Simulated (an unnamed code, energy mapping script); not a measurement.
# Spin model of LuNiO2 in a distorted infinite layer structure from collinear orders (plane buckled by 5°)

How strongly do the moments of LuNiO2 in a distorted infinite layer structure couple under PBEsol+U (5.7 eV)? The plan is to run several orders and fit a Heisenberg model.

Calculated with the unnamed code; PBEsol with U = 5.7 eV on Ni d, ortho-atomic projectors; plane waves, U on orthogonalised atomic orbitals unless named otherwise, collinear spin, no spin–orbit coupling.

Report form: the programs' logs are mostly left out.

**1. The structure**

The structure is tetragonal, space group P-4m2 (No. 115). The conventional cell has a = 3.826 Å, b = 3.826 Å, c = 2.991 Å, α = 90.00°, β = 90.00°, γ = 90.00°. Nearest to Lu lie 8 O at 2.33 to 2.53 Å. Nearest to Ni lie 4 O at 1.92 Å. O has 2 Ni at 1.92 Å and 4 Lu at 2.33 to 2.53 Å nearest. infinite layer prototype, lattice guessed from radii. Farther neighbours and most contacts between anions are not listed.

As a file:

```cif
data_structure
_symmetry_space_group_name_H-M 'P 1'
_symmetry_Int_Tables_number 1
_cell_length_a 3.8264
_cell_length_b 3.8264
_cell_length_c 2.9913
_cell_angle_alpha 90.000
_cell_angle_beta 90.000
_cell_angle_gamma 90.000
_cell_volume 43.80
loop_
_atom_site_label
_atom_site_type_symbol
_atom_site_fract_x
_atom_site_fract_y
_atom_site_fract_z
_atom_site_occupancy
Lu1 Lu 0.50000 0.50000 0.50000 1
Ni2 Ni 0.00000 0.00000 0.00000 1
O3 O 0.50000 0.00000 0.05596 1
O4 O 0.00000 0.50000 0.94404 1
```

This cell was built for the study (infinite layer prototype, lattice guessed from radii), not taken from an experiment; the compound need not form in this structure.

The parent cell was relaxed beforehand in the unnamed code under PBEsol with U = 5.4 eV on Ni d, ortho-atomic projectors, from parallel moments.

This cell differs from the relaxed one by: plane buckled by 5°. The bonds from the magnetic cation to the anions keep their length, so the cell shrinks in the plane.

A Hubbard U penalises fractional filling of the shell. It raises the cost of virtual hops to the neighbours, so couplings that rest on such hops usually weaken.

**2. A run to fix the orbital filling**

A corrected shell can settle in several orbital fillings. One parallel run, with an occupation width a fifth wider than the orders use, therefore is to supply the occupation matrices. All orders start from them.

Contents of input.yaml:

```yaml
crystal:
  lattice:
    - [3.826422166, 0.0, 0.0]
    - [0.0, 3.826422166, 0.0]
    - [0.0, 0.0, 2.991306887]
  atoms:
    - { symbol: Lu, position: [0.5, 0.5, 0.5] }
    - { symbol: Ni, position: [0.0, 0.0, 0.0], spin: 2.0 }
    - { symbol: O, position: [0.5, 0.0, 0.055956907] }
    - { symbol: O, position: [0.0, 0.5, 0.944043093] }
magnetization:
  spin_polarized: true
kpoints:
  mp_grid: { grid: [10, 10, 12] }
hamiltonian:
  xc: pbesol
  hubbard:
    sites: [{ species: Ni, l: d, u_eff: 5.7 }]
    projectors: ortho-atomic
scf:
  occupations: { method: fermi_dirac, width: 0.06 }
output:
  eigenvalues: true
```

Started as:

```console
$ dft run input.yaml --threads 4 --pin off --max-ram 8192MiB --backend cpu --events-out ev --progress --plain --runs-dir out
```

Wall time 2.1 min (4 threads of Arm Neoverse V2, shared host); peak memory 2 GiB.

Read from the output:

```yaml
final_state: ferromagnetic
electrons_in_the_corrected_shells: 8.783 e
largest_moment: 0.851 μB
```

**3. Parallel start in cell A (8 atoms)**

Each cell gets its own parallel run on the same mesh, so that most of the mesh error cancels in the differences.

Contents of input.yaml:

```yaml
crystal:
  lattice:
    - [3.826422166, 0.0, 0.0]
    - [0.0, 3.826422166, 2.991306887]
    - [0.0, -3.826422166, 2.991306887]
  atoms:
    - { symbol: Lu, position: [0.5, 0.5, 0.0] }
    - { symbol: Lu, position: [0.5, 0.0, 0.5] }
    - { symbol: Ni, position: [0.0, 0.0, 0.0], spin: 2.0 }
    - { symbol: Ni, position: [0.0, 0.5, 0.5], spin: 2.0 }
    - { symbol: O, position: [0.5, 0.027978453, 0.027978453] }
    - { symbol: O, position: [0.5, 0.527978453, 0.527978453] }
    - { symbol: O, position: [0.0, 0.722021547, 0.222021547] }
    - { symbol: O, position: [0.0, 0.222021547, 0.722021547] }
magnetization:
  spin_polarized: true
kpoints:
  mp_grid: { grid: [9, 8, 8] }
hamiltonian:
  xc: pbesol
  hubbard:
    sites:
      - { species: Ni, l: d, u_eff: 5.7 }
      - { site: 2, l: d, u_eff: 5.7, starting_ns: [{ spin: up, occupation_matrix: ni2_major }, { spin: down, occupation_matrix: ni2_minor }] }
      - { site: 3, l: d, u_eff: 5.7, starting_ns: [{ spin: up, occupation_matrix: ni2_major }, { spin: down, occupation_matrix: ni2_minor }] }
    projectors: ortho-atomic
    occupation_matrices:
      ni2_major:
        matrix:
          - [0.925, 0.0, 0.0, 0.0, 0.0]
          - [0.0, 0.979, 0.0, 0.0, 0.0]
          - [0.0, 0.0, 0.979, 0.0, 0.0]
          - [0.0, 0.0, 0.0, 0.949, 0.0]
          - [0.0, 0.0, 0.0, 0.0, 0.984]
      ni2_minor:
        matrix:
          - [0.886, 0.0, 0.0, 0.0, 0.0]
          - [0.0, 0.97, 0.0, 0.0, 0.0]
          - [0.0, 0.0, 0.97, 0.0, 0.0]
          - [0.0, 0.0, 0.0, 0.161, 0.0]
          - [0.0, 0.0, 0.0, 0.0, 0.98]
scf:
  occupations: { method: fermi_dirac, width: 0.05 }
output:
  eigenvalues: true
```

Wall time 76 s (4 threads); peak memory 1.3 GiB; 5 min of CPU time.

Spin moment in the sphere by atom:

```
atom  spin moment in the sphere (μB)
 Lu1                           0.000
 Lu2                           0.000
 Ni3                           0.845
 Ni4                           0.845
  O5                           0.019
  O6                           0.019
  O7                           0.019
  O8                           0.019
```

The run ends ferromagnetic.

**4. Run 2 (compensated +−; cell A, 8 atoms)**

This order reverses 2 of the 2 neighbours at 2.99 Å, 2 of the 4 neighbours at 3.83 Å and 4 of the 8 neighbours at 4.86 Å, counted for an average magnetic atom.

Changes to input.yaml since step 3:

```diff
@@ -9,3 +9,3 @@
     - { symbol: Ni, position: [0.0, 0.0, 0.0], spin: 2.0 }
-    - { symbol: Ni, position: [0.0, 0.5, 0.5], spin: 2.0 }
+    - { symbol: Ni, position: [0.0, 0.5, 0.5], spin: -2.0 }
     - { symbol: O, position: [0.5, 0.027978453, 0.027978453] }
@@ -24,3 +24,3 @@
       - { site: 2, l: d, u_eff: 5.7, starting_ns: [{ spin: up, occupation_matrix: ni2_major }, { spin: down, occupation_matrix: ni2_minor }] }
-      - { site: 3, l: d, u_eff: 5.7, starting_ns: [{ spin: up, occupation_matrix: ni2_major }, { spin: down, occupation_matrix: ni2_minor }] }
+      - { site: 3, l: d, u_eff: 5.7, starting_ns: [{ spin: up, occupation_matrix: ni2_minor }, { spin: down, occupation_matrix: ni2_major }] }
     projectors: ortho-atomic
```

Elapsed: 37 s, on 4 threads; peak memory 1.2 GiB.

Spin moment in the sphere by atom:

```
atom  spin moment in the sphere (μB)
 Lu1                           0.000
 Lu2                           0.000
 Ni3                           0.867
 Ni4                          -0.867
  O5                           0.036
  O6                          -0.036
  O7                           0.000
  O8                           0.000
```

The run ends antiferromagnetic, 27.07 meV a magnetic atom above the parallel order of its cell (energies taken at zero occupation width, not the printed F).

**5. Parallel start in cell B (8 atoms)**

The parallel order again, as the reference for this cell.

This run holds the same structure in another cell (a 3.826 → 2.991 Å, b 4.857 → 5.411 Å, c 4.857 → 5.411 Å, α 104.0 → 90.0°).

Contents of input.yaml:

```yaml
crystal:
  lattice:
    - [0.0, 0.0, -2.991306887]
    - [3.826422166, 3.826422166, 0.0]
    - [3.826422166, -3.826422166, 0.0]
  atoms:
    - { symbol: Lu, position: [0.5, 0.5, 0.0] }
    - { symbol: Lu, position: [0.5, 0.0, 0.5] }
    - { symbol: Ni, position: [0.0, 0.0, 0.0], spin: 2.0 }
    - { symbol: Ni, position: [0.0, 0.5, 0.5], spin: 2.0 }
    - { symbol: O, position: [0.944043093, 0.25, 0.25] }
    - { symbol: O, position: [0.944043093, 0.75, 0.75] }
    - { symbol: O, position: [0.055956907, 0.25, 0.75] }
    - { symbol: O, position: [0.055956907, 0.75, 0.25] }
magnetization:
  spin_polarized: true
kpoints:
  mp_grid: { grid: [12, 7, 7] }
hamiltonian:
  xc: pbesol
  hubbard:
    sites:
      - { species: Ni, l: d, u_eff: 5.7 }
      - { site: 2, l: d, u_eff: 5.7, starting_ns: [{ spin: up, occupation_matrix: ni2_major }, { spin: down, occupation_matrix: ni2_minor }] }
      - { site: 3, l: d, u_eff: 5.7, starting_ns: [{ spin: up, occupation_matrix: ni2_major }, { spin: down, occupation_matrix: ni2_minor }] }
    projectors: ortho-atomic
    occupation_matrices:
      ni2_major:
        matrix:
          - [0.925, 0.0, 0.0, 0.0, 0.0]
          - [0.0, 0.979, 0.0, 0.0, 0.0]
          - [0.0, 0.0, 0.979, 0.0, 0.0]
          - [0.0, 0.0, 0.0, 0.949, 0.0]
          - [0.0, 0.0, 0.0, 0.0, 0.984]
      ni2_minor:
        matrix:
          - [0.886, 0.0, 0.0, 0.0, 0.0]
          - [0.0, 0.97, 0.0, 0.0, 0.0]
          - [0.0, 0.0, 0.97, 0.0, 0.0]
          - [0.0, 0.0, 0.0, 0.161, 0.0]
          - [0.0, 0.0, 0.0, 0.0, 0.98]
scf:
  occupations: { method: fermi_dirac, width: 0.05 }
output:
  eigenvalues: true
```

Run time: 46 s. Hardware: 4 threads; peak memory 1 GiB; 3 min of CPU time.

The run ends ferromagnetic. For each magnetic atom its energy differs from the parallel run of the first cell by -1.21 meV, an error that one common reference would have brought in.

**6. Run 4 (compensated +−; cell B, 8 atoms)**

This order reverses 0 of the 2 neighbours at 2.99 Å, 4 of the 4 neighbours at 3.83 Å and 8 of the 8 neighbours at 4.86 Å, counted for an average magnetic atom.

Changes to input.yaml since step 5:

```diff
@@ -9,3 +9,3 @@
     - { symbol: Ni, position: [0.0, 0.0, 0.0], spin: 2.0 }
-    - { symbol: Ni, position: [0.0, 0.5, 0.5], spin: 2.0 }
+    - { symbol: Ni, position: [0.0, 0.5, 0.5], spin: -2.0 }
     - { symbol: O, position: [0.944043093, 0.25, 0.25] }
@@ -24,3 +24,3 @@
       - { site: 2, l: d, u_eff: 5.7, starting_ns: [{ spin: up, occupation_matrix: ni2_major }, { spin: down, occupation_matrix: ni2_minor }] }
-      - { site: 3, l: d, u_eff: 5.7, starting_ns: [{ spin: up, occupation_matrix: ni2_major }, { spin: down, occupation_matrix: ni2_minor }] }
+      - { site: 3, l: d, u_eff: 5.7, starting_ns: [{ spin: up, occupation_matrix: ni2_minor }, { spin: down, occupation_matrix: ni2_major }] }
     projectors: ortho-atomic
```

Elapsed: 23 s, on 4 threads; peak memory 0.94 GiB; 88 s of CPU time.

The run ends antiferromagnetic, 19.68 meV a magnetic atom above the parallel order of its cell (energies taken at zero occupation width, not the printed F).

**7. Parallel start in cell C (8 atoms)**

A new cell needs its own zero of energy.

This run holds the same structure in another cell (a 2.991 → 3.826 Å, b 5.411 → 3.826 Å, c 5.411 → 5.983 Å).

Contents of input.yaml:

```yaml
crystal:
  lattice:
    - [3.826422166, 0.0, 0.0]
    - [0.0, 3.826422166, 0.0]
    - [0.0, 0.0, 5.982613774]
  atoms:
    - { symbol: Lu, position: [0.5, 0.5, 0.25] }
    - { symbol: Lu, position: [0.5, 0.5, 0.75] }
    - { symbol: Ni, position: [0.0, 0.0, 0.0], spin: 2.0 }
    - { symbol: Ni, position: [0.0, 0.0, 0.5], spin: 2.0 }
    - { symbol: O, position: [0.5, 0.0, 0.027978453] }
    - { symbol: O, position: [0.5, 0.0, 0.527978453] }
    - { symbol: O, position: [0.0, 0.5, 0.472021547] }
    - { symbol: O, position: [0.0, 0.5, 0.972021547] }
magnetization:
  spin_polarized: true
kpoints:
  mp_grid: { grid: [9, 9, 6] }
hamiltonian:
  xc: pbesol
  hubbard:
    sites:
      - { species: Ni, l: d, u_eff: 5.7 }
      - { site: 2, l: d, u_eff: 5.7, starting_ns: [{ spin: up, occupation_matrix: ni2_major }, { spin: down, occupation_matrix: ni2_minor }] }
      - { site: 3, l: d, u_eff: 5.7, starting_ns: [{ spin: up, occupation_matrix: ni2_major }, { spin: down, occupation_matrix: ni2_minor }] }
    projectors: ortho-atomic
    occupation_matrices:
      ni2_major:
        matrix:
          - [0.925, 0.0, 0.0, 0.0, 0.0]
          - [0.0, 0.979, 0.0, 0.0, 0.0]
          - [0.0, 0.0, 0.979, 0.0, 0.0]
          - [0.0, 0.0, 0.0, 0.949, 0.0]
          - [0.0, 0.0, 0.0, 0.0, 0.984]
      ni2_minor:
        matrix:
          - [0.886, 0.0, 0.0, 0.0, 0.0]
          - [0.0, 0.97, 0.0, 0.0, 0.0]
          - [0.0, 0.0, 0.97, 0.0, 0.0]
          - [0.0, 0.0, 0.0, 0.161, 0.0]
          - [0.0, 0.0, 0.0, 0.0, 0.98]
scf:
  occupations: { method: fermi_dirac, width: 0.05 }
output:
  eigenvalues: true
```

Wall time 39 s (4 threads); peak memory 0.93 GiB.

The run ends ferromagnetic. For each magnetic atom its energy differs from the parallel run of the first cell by -0.23 meV, an error that one common reference would have brought in.

**8. Run 6 (compensated +−; cell C, 8 atoms)**

This order reverses 2 of the 2 neighbours at 2.99 Å, 0 of the 4 neighbours at 3.83 Å and 8 of the 8 neighbours at 4.86 Å, counted for an average magnetic atom.

Changes to input.yaml since step 7:

```diff
@@ -9,3 +9,3 @@
     - { symbol: Ni, position: [0.0, 0.0, 0.0], spin: 2.0 }
-    - { symbol: Ni, position: [0.0, 0.0, 0.5], spin: 2.0 }
+    - { symbol: Ni, position: [0.0, 0.0, 0.5], spin: -2.0 }
     - { symbol: O, position: [0.5, 0.0, 0.027978453] }
@@ -24,3 +24,3 @@
       - { site: 2, l: d, u_eff: 5.7, starting_ns: [{ spin: up, occupation_matrix: ni2_major }, { spin: down, occupation_matrix: ni2_minor }] }
-      - { site: 3, l: d, u_eff: 5.7, starting_ns: [{ spin: up, occupation_matrix: ni2_major }, { spin: down, occupation_matrix: ni2_minor }] }
+      - { site: 3, l: d, u_eff: 5.7, starting_ns: [{ spin: up, occupation_matrix: ni2_minor }, { spin: down, occupation_matrix: ni2_major }] }
     projectors: ortho-atomic
```

It took 20 s on 4 threads; peak memory 0.87 GiB.

The run ends antiferromagnetic, 3.03 meV a magnetic atom below the parallel order of its cell (energies taken at zero occupation width, not the printed F).

**9. Run 7 (parallel; cell D, 8 atoms)**

This run holds the same structure in another cell (a 3.826 → 4.857 Å, b 3.826 → 4.857 Å, c 5.983 → 4.857 Å, α 90.0 → 104.0°, β 90.0 → 112.3°, γ 90.0 → 112.3°).

Contents of input.yaml:

```yaml
crystal:
  lattice:
    - [3.826422166, 0.0, 2.991306887]
    - [0.0, -3.826422166, -2.991306887]
    - [0.0, 3.826422166, -2.991306887]
  atoms:
    - { symbol: Lu, position: [0.5, 0.25, 0.75] }
    - { symbol: Lu, position: [0.5, 0.75, 0.25] }
    - { symbol: Ni, position: [0.0, 0.5, 0.5], spin: 2.0 }
    - { symbol: Ni, position: [0.0, 0.0, 0.0], spin: 2.0 }
    - { symbol: O, position: [0.5, 0.722021547, 0.722021547] }
    - { symbol: O, position: [0.5, 0.222021547, 0.222021547] }
    - { symbol: O, position: [0.0, 0.777978453, 0.277978453] }
    - { symbol: O, position: [0.0, 0.277978453, 0.777978453] }
magnetization:
  spin_polarized: true
kpoints:
  mp_grid: { grid: [9, 9, 9] }
hamiltonian:
  xc: pbesol
  hubbard:
    sites:
      - { species: Ni, l: d, u_eff: 5.7 }
      - { site: 2, l: d, u_eff: 5.7, starting_ns: [{ spin: up, occupation_matrix: ni2_major }, { spin: down, occupation_matrix: ni2_minor }] }
      - { site: 3, l: d, u_eff: 5.7, starting_ns: [{ spin: up, occupation_matrix: ni2_major }, { spin: down, occupation_matrix: ni2_minor }] }
    projectors: ortho-atomic
    occupation_matrices:
      ni2_major:
        matrix:
          - [0.925, 0.0, 0.0, 0.0, 0.0]
          - [0.0, 0.979, 0.0, 0.0, 0.0]
          - [0.0, 0.0, 0.979, 0.0, 0.0]
          - [0.0, 0.0, 0.0, 0.949, 0.0]
          - [0.0, 0.0, 0.0, 0.0, 0.984]
      ni2_minor:
        matrix:
          - [0.886, 0.0, 0.0, 0.0, 0.0]
          - [0.0, 0.97, 0.0, 0.0, 0.0]
          - [0.0, 0.0, 0.97, 0.0, 0.0]
          - [0.0, 0.0, 0.0, 0.161, 0.0]
          - [0.0, 0.0, 0.0, 0.0, 0.98]
scf:
  occupations: { method: fermi_dirac, width: 0.05 }
output:
  eigenvalues: true
```

The job ended after 52 s (4 threads; peak memory 1.1 GiB; 3.4 min of CPU time).

The run ends ferromagnetic. For each magnetic atom its energy differs from the parallel run of the first cell by -1.77 meV, an error that one common reference would have brought in.

(Part 1 of 2 ends here.)

[Logs and program files are shortened in this print: banners, set-up blocks, solver, clock and traceback lines can be left out without a mark of their own.]

[Logs are printed without paths, hosts, clocks, repeated set-up lines and the standing remarks that a program may print on its own settings, such as how far it seeks lower states.]

[Hosts, paths, dates, database ids (printed as entryN), source tags and the programs' standing remarks are cut or masked in the printed files.]

[Where a cell is said to come from a database of computed structures, the database is the Materials Project.]
